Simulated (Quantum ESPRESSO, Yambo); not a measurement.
# PtSeS (1T monolayer (Janus)): G0W0 with Yambo, start to end, part 2 of 3

How does a plane-wave GW calculation on PtSeS (1T monolayer (Janus)) run from the first input to the gap?

Quantum ESPRESSO 7.5 and Yambo 5.3.0; PBE and many-body steps on it, plane waves. Known limits of the many-body steps: not at the basis limit; no spin polarisation; d states lean on the start; no spin-orbit coupling.

So far. Step 2 (Ground state): The gap is indirect, with the least direct gap 0.09 eV higher. Step 3 (Bands along the symmetry lines): The gap is 1.502 eV, −0.003 eV from the run before at this level.

## 4. Empty states on the mesh, 6×6×1 mesh, 73 bands

Level of this step: DFT, PBE, plane waves, norm-conserving pseudopotentials (Quantum ESPRESSO).

The sums over transitions need many empty states on a uniform mesh; this step solves for them.

File pw.in:

```
&control
  calculation = 'nscf'
  prefix = 'x'
  outdir = 'o'
  pseudo_dir = 'pseudo'
/
&system
  ibrav = 0
  nat = 3
  ntyp = 3
  ecutwfc = 104.0
  nbnd = 73
  force_symmorphic = .true.
/
&electrons
  conv_thr = 1e-9
  electron_maxstep = 80
  diago_full_acc = .true.
  diago_thr_init = 5e-6
/
ATOMIC_SPECIES
  Pt 195.08 Pt.upf
  S 32.06 S.upf
  Se 78.971 Se.upf
CELL_PARAMETERS angstrom
  3.6599957729 0.0000000003 0.0000000000
  -1.8299978867 3.1696493169 0.0000000000
  0.0000000000 0.0000000000 15.0000000000
ATOMIC_POSITIONS crystal
  Pt 0.0000000000 0.0000000000 0.5029060176
  S 0.3333333333 0.6666666667 0.5831882860
  Se 0.6666666667 0.3333333333 0.4139056965
K_POINTS automatic
  6 6 1 0 0 0
```

Command:

```console
> OMP_NUM_THREADS=1 mpirun -n 4 pw.x -nk 4 -in pw.in > pw.out
```

Log:

```text
[banner, memory and clock lines left out]
Program PWSCF v.7.5 starts

     Atomic positions and unit cell read from directory:
     o/x.save/

     Message from routine setup:
     using ibrav=0 with symmetry is DISCOURAGED, use correct ibrav instead

     G-vector sticks info

     bravais-lattice index     =            0
     lattice parameter (alat)  =       6.9164  a.u.
     unit-cell volume          =    1174.3016 (a.u.)^3
     number of atoms/cell      =            3
     number of atomic types    =            3
     number of electrons       =        48.00
     number of Kohn-Sham states=           73
     kinetic-energy cutoff     =     104.0000  Ry
     charge density cutoff     =     416.0000  Ry
     Exchange-correlation= PBE
                           (   1   4   3   4   0   0   0)

     celldm(1)=   6.916390  celldm(2)=   0.000000  celldm(3)=   0.000000
     celldm(4)=   0.000000  celldm(5)=   0.000000  celldm(6)=   0.000000

     crystal axes: (cart. coord. in units of alat)
               a(1) = (   1.000000   0.000000   0.000000 )
               a(2) = (  -0.500000   0.866025   0.000000 )
               a(3) = (   0.000000   0.000000   4.098365 )

     reciprocal axes: (cart. coord. in units 2 pi/alat)
               b(1) = (  1.000000  0.577350 -0.000000 )
               b(2) = ( -0.000000  1.154701  0.000000 )
               b(3) = (  0.000000 -0.000000  0.244000 )
     Pseudo is Norm-conserving + core correction, Zval = 18.0
     Generated using ONCVPSP code by D. R. Hamann
     Using radial grid of 1374 points,  8 beta functions with:
     Pseudo is Norm-conserving + core correction, Zval =  6.0
     Generated using ONCVPSP code by D. R. Hamann
     Using radial grid of 1146 points,  6 beta functions with:
     Pseudo is Norm-conserving + core correction, Zval = 24.0
     Generated using ONCVPSP code by D. R. Hamann
     Using radial grid of 1214 points,  6 beta functions with:
     Pt               18.00   195.08000     Pt( 1.00)
     S                 6.00    32.06000     S ( 1.00)
     Se               24.00    78.97100     Se( 1.00)

      6 Sym. Ops. (no inversion) found

   Cartesian axes

     site n.     atom                  positions (alat units)
         1        Pt     tau(   1) = (   0.0000000   0.0000000   2.0610926  )
         2        S      tau(   2) = (  -0.0000000   0.5773503   2.3901187  )
         3        Se     tau(   3) = (   0.5000000   0.2886751   1.6963368  )

     number of k points=     7
                       cart. coord. in units 2pi/alat
        k(    1) = (   0.0000000   0.0000000   0.0000000), wk =   0.0555556
        k(    2) = (  -0.0000000   0.1924501   0.0000000), wk =   0.3333333
        k(    3) = (  -0.0000000   0.3849002   0.0000000), wk =   0.3333333
        k(    4) = (   0.0000000  -0.5773503   0.0000000), wk =   0.1666667
        k(    5) = (   0.1666667   0.2886751   0.0000000), wk =   0.3333333
        k(    6) = (   0.1666667   0.4811252   0.0000000), wk =   0.6666667
        k(    7) = (   0.3333333   0.5773503   0.0000000), wk =   0.1111111

     Dense  grid:   168305 G-vectors     FFT dimensions: (  45,  45, 192)

     The potential is recalculated from file :
     o/x.save/charge-density

     Starting wfcs are   27 randomized atomic wfcs +   46 random wfcs

     Band Structure Calculation

     End of band structure calculation

          k = 0.0000 0.0000 0.0000 ( 20985 PWs)   bands (ev):

  -207.8262-147.3163-147.3163-147.2687 -98.6767 -52.8239 -52.8239 -52.7373
   -47.4948 -47.4948 -47.4506 -47.4506 -47.4356 -14.0732 -12.0475  -5.3554
    -5.3554  -5.1435  -2.8999  -2.8999  -1.2127  -0.6274  -0.2335  -0.2335
     2.9644   2.9644   4.5881   5.4881   5.7735   5.8739   7.6861   8.4789
[...]
23.9471

          k =-0.0000 0.1925 0.0000 ( 21033 PWs)   bands (ev):

  -207.8262-147.3163-147.3163-147.2687 -98.6766 -52.8272 -52.8248 -52.7369
[...]
24.9150

          k =-0.0000 0.3849 0.0000 ( 21016 PWs)   bands (ev):

  -207.8262-147.3163-147.3163-147.2687 -98.6765 -52.8339 -52.8266 -52.7363
[...]
20.1458  20.8244  21.0652  21.1580  21.3843  21.4430  22.0767  22.2828
    22.9279  23.1108  23.3103  23.9037  24.0888  24.4396  24.7077  25.8730
    26.1634

          k = 0.0000-0.5774 0.0000 ( 21044 PWs)   bands (ev):

     [... further k-points ...]

     highest occupied, lowest unoccupied level (ev):    -0.0754    1.6089

     XML data file, pseudopotentials, collected wavefunctions
```

Elapsed: 29 s, on 4 MPI ranks of Arm Neoverse V1, shared host; peak memory 0.97 GiB.

Numbers from this step:

```yaml
gap: 1.684 eV
k_of_the_valence_top: 0.1667, 0.1667, 0
k_of_the_conduction_bottom: 0.3333, 0.3333, 0
least_direct_gap: 1.805 eV
k_points_computed: 7
lowest_point_of_the_top_converged_band_above_the_valence_top: 24.02 eV
```

On this mesh the gap is 1.684 eV. The earlier step found 1.505 eV, so this mesh misses an edge.

## 5. Conversion and set-up

This step: Yambo 5.3.0; conversion and set-up on PBE, plane waves, norm-conserving pseudopotentials.

The states are converted to the many-body program's format and the q mesh is built.

Command:

```console
> (cd o/x.save; p2y > p2y.log; mv SAVE ../..); yambo > setup.log
```

Log:

```text
 Yambo, version 5.3.0

 [02] CORE Variables Setup
 =========================

  [02.01] Unit cells
  ==================

  Cell kind             :  HCP
  Atoms in the cell     :  Pt  S  Se
  number of Pt atoms    :  1
  number of S  atoms    :  1
  number of Se atoms    :  1

  List of atomic masses
  Mass of Pt    :  195.0800
  Mass of S     :  32.06000
  Mass of Se    :  78.97100

  List of atomic coordinates    : [cc]
  Pt1       :   0.00000   0.00000  14.25532  order 1
  S1       : -0.66077E-09   3.9932       16.531      order 2
  Se1       :   3.45819   1.99659  11.73253  order 3

  Alat factors          :   6.91639   5.98977  28.34589 [a.u.]
  Direct lattice volume :   1174.30    [a.u.]
  Direct lattice vectors:  A[ 1 ]  A[ 2 ]  A[ 3 ]
   A[ 1 ]:   1.0000      0.94648E-10   0.0000      [iru]
    6.9164      0.56692E-09   0.0000      [cc]
   A[ 2 ]: -0.500000  1.000000  0.000000  [iru]
  -3.458195  5.989769  0.000000  [cc]
   A[ 3 ]:  0.000000  0.000000  1.000000  [iru]
    0.00000   0.00000  28.34589  [cc]

  Recip. lattice volume :  0.211232 [a.u.]
  Recip. lattice vectors:  B[ 1 ]  B[ 2 ]  B[ 3 ]
   B[ 1 ]:  1.000000  0.500000  0.000000  [iku]
   0.908449  0.524493 -0.000000  [cc]
   B[ 2 ]: -0.94648E-10   1.0000       0.0000      [iku]
  -0.85983E-10   1.0490       0.0000      [cc]
   B[ 3 ]:  0.000000  0.000000  1.000000  [iku]
   0.000000 -0.000000  0.221661  [cc]

  [02.02] Symmetries
  ==================

  Inversion symmetry    : yes
  Spatial inversion     : no
  Inversion index       :   7
  K-space Time-reversal : yes
  Magnetic symmetries   : no
  Time-reversal derived K-space symmetries:   7  12
  Group table correct   : yes
  Symmetries units      :  [cc]

   [S  1]:   1.0000      0.15805E-26   0.0000      0.15908E-16   1.0000       0.0000       0.0000       0.0000       1.0000
   [S  2]: -0.500000  0.866025  0.000000 -0.866025 -0.500000  0.000000  0.000000  0.000000  1.000000
   [S  3]: -0.500000 -0.866025  0.000000  0.866025 -0.500000  0.000000  0.000000  0.000000  1.000000
   [S  4]:  -1.0000     -0.16393E-09   0.0000     -0.15775E-09   1.0000       0.0000       0.0000       0.0000       1.0000
   [S  5]:  0.500000  0.866025  0.000000  0.866025 -0.500000  0.000000  0.000000  0.000000  1.000000
   [S  6]:  0.500000 -0.866025  0.000000 -0.866025 -0.500000  0.000000  0.000000  0.000000  1.000000
   [S* 7]:  -1.0000     -0.15805E-26  -0.0000     -0.15908E-16  -1.0000      -0.0000      -0.0000      -0.0000      -1.0000
   [S* 8]:  0.500000 -0.866025 -0.000000  0.866025  0.500000 -0.000000 -0.000000 -0.000000 -1.000000
   [S* 9]:  0.500000  0.866025 -0.000000 -0.866025  0.500000 -0.000000 -0.000000 -0.000000 -1.000000
   [S*10]:   1.0000      0.16393E-09  -0.0000      0.15775E-09  -1.0000      -0.0000      -0.0000      -0.0000      -1.0000
   [S*11]: -0.500000 -0.866025 -0.000000 -0.866025  0.500000 -0.000000 -0.000000 -0.000000 -1.000000
[...]
K/Q-points units:
  rlu = crystal or reduced units; cc = cartesian coordinates; iku = interal k-units

  K [1]          [rlu]:  0.000000  0.000000  0.000000
         WF components:  20985
  K [2]          [rlu]:  0.14825E-26  0.16667       0.0000
         WF components:  21033
  K [3]          [rlu]:  0.29650E-26  0.33333       0.0000
         WF components:  21016
  K [4]          [rlu]: -0.25209E-25 -0.50000       0.0000
         WF components:  21044
  K [5]          [rlu]:  0.166667  0.166667  0.000000
         WF components:  21031
  K [6]          [rlu]:  0.166667  0.333333  0.000000
         WF components:  21043
  K [7]          [rlu]:  0.333333  0.333333  0.000000
         WF components:  21015

  [02.05] Energies & Occupations
  ==============================

  [X] === General ===
  [X] Electronic Temperature                        :  0.000000  0.000000 [eV K]
  [X] Bosonic    Temperature                        :  0.000000  0.000000 [eV K]
  [X] Finite Temperature mode                       : no
  [X] El. density                                   :  0.27584E+24 [cm-3]
  [X] Fermi Level                                   : -0.075448 [eV]

  [X] === Gaps and Widths ===
  [X] Conduction Band Min                           :  1.684395 [eV]
  [X] Valence Band Max                              :  0.000000 [eV]
  [X] Filled Bands                                  :  24
  [X] Empty Bands                                   :   25   73
  [X] Direct Gap                                    :  1.804681 [eV]
  [X] Direct Gap localized at k                     :  2
  [X] Indirect Gap                                  :  1.684395 [eV]
  [X] Indirect Gap between kpts                     :   5   7
  [X] Last valence band width                       :  1.320086 [eV]
  [X] 1st conduction band width                     :  1.355460 [eV]

  E @ K [1]:  [eV]
  -207.7507 -147.2408 -147.2408 -147.1932  -98.6012  -52.7485  -52.7485  -52.6618
[...]
occ @ K [1]
[...]
E @ K [2]:  [eV]
[...]
occ @ K [2]
[...]
E @ K [3]:  [eV]
[...]
occ @ K [3]
[...]
E @ K [4]:  [eV]
[...]
occ @ K [4]
[...]
E @ K [5]:  [eV]
[...]
occ @ K [5]
[...]
E @ K [6]:  [eV]
[...]
occ @ K [6]
[...]
E @ K [7]:  [eV]
[...]
occ @ K [7]
[...]
0.000000  0.000000  0.000000  0.000000  0.000000  0.000000  0.000000  0.000000
   0.000000  0.000000  0.000000  0.000000  0.000000  0.000000  0.000000  0.000000

 [03] Transferred momenta grid and indexing
 ==========================================

 IBZ Q-points                                      :   7
 BZ  Q-points                                      :   36

 K/Q-points units:
 rlu = crystal or reduced units; cc = cartesian coordinates; iku = interal k-units

 Q [1]          [rlu]:  0.000000  0.000000  0.000000
 Q [2]          [rlu]:  0.30615E-17  0.16667       0.0000
 Q [3]          [rlu]:  0.61230E-17  0.33333       0.0000
 Q [4]          [rlu]: -0.91846E-17 -0.50000       0.0000
 Q [5]          [rlu]:  0.166667  0.166667  0.000000
 Q [6]          [rlu]:  0.166667  0.333333  0.000000
 Q [7]          [rlu]:  0.333333  0.333333  0.000000

  [03.01] X indexes
  =================

   [03.01.01] Sigma indexes
   ========================

 [06] Game Over & Game summary
```

(Part 2 of 3 ends here.)

[Paths, hosts, dates, memory and timing lines, banners, echoed tables and standing remarks are left out of the program output.]

[Logs are printed without paths, hosts, clocks, repeated set-up lines and the standing remarks that a program may print on its own settings, such as how far it seeks lower states.]

[Runs of the session that timed out or met a known fault of the program may be left out.]

[Hosts, paths, dates, database ids (printed as entryN), source tags and the programs' standing remarks are cut or masked in the printed files.]
